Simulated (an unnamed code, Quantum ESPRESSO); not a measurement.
# C(111), H on both faces: the gap along the path at a withheld member of a series

How the rows were computed: Quantum ESPRESSO 7.5, PBE, GBRV ultrasoft. All atoms relax in a periodic cell with 16 Å of vacuum in the starting cell; runs with a sawtooth field of 0 and 0.1 V/Å and a dipole correction follow on the relaxed atoms, and bands along a path. Fermi-Dirac smearing of 0.002 Ry. The slabs take the lattice constants of the bulk relaxed by the same program. The series steps the number of bilayers.

| number of bilayers | gap along the path (eV) |
| --- | --- |
| 2 bilayers | 3.023 |
| 3 bilayers | 2.878 |
| 4 bilayers | 2.801 |
| 5 bilayers | 2.753 |
| 6 bilayers | 2.716 |
| 7 bilayers | 2.683 |
| 8 bilayers | 2.650 |

One more run was made and is withheld. What is the gap along the path at 10 bilayers?

By hand: The rows at 7 bilayers and 8 bilayers give a slope of (2.650 − (2.683))/(8 − (7)) = −0.033, so a straight line gives 2.584 eV. A parabola through these and the row at 6 bilayers gives 2.584 eV.

What the calculation gave: 2.604 eV. The line misses by −0.020 and the parabola by −0.020 eV.

**Limits.** Semilocal gaps are too small; no spin-orbit coupling; every broken bond is capped, which crowds large atoms; the ions are held in the field.

Wall times in the study that this comes from, which may hold more runs than are used here (PBE, 6 to 22 atoms), all on 4 MPI ranks of Arm Neoverse V1, shared host:

| program | run | k-mesh | cutoff | runs | wall time |
| --- | --- | --- | --- | --- | --- |
| Quantum ESPRESSO's pw.x | relaxation of atoms | 12×12×1 | 40 Ry | 8 | 26 s to 5 min each |
| Quantum ESPRESSO's pw.x | SCF | 12×12×1 | 40 Ry | 16 | 11 s to 2.6 min each |
| Quantum ESPRESSO's pp.x | post-processing | – | – | 16 | 0.69 to 0.77 s each |
| Quantum ESPRESSO's pw.x | bands at fixed density | – | 40 Ry | 8 | 3.8 to 38 s each |

Each time is that of one step. Some steps read the files of earlier runs, which need not all be listed here.
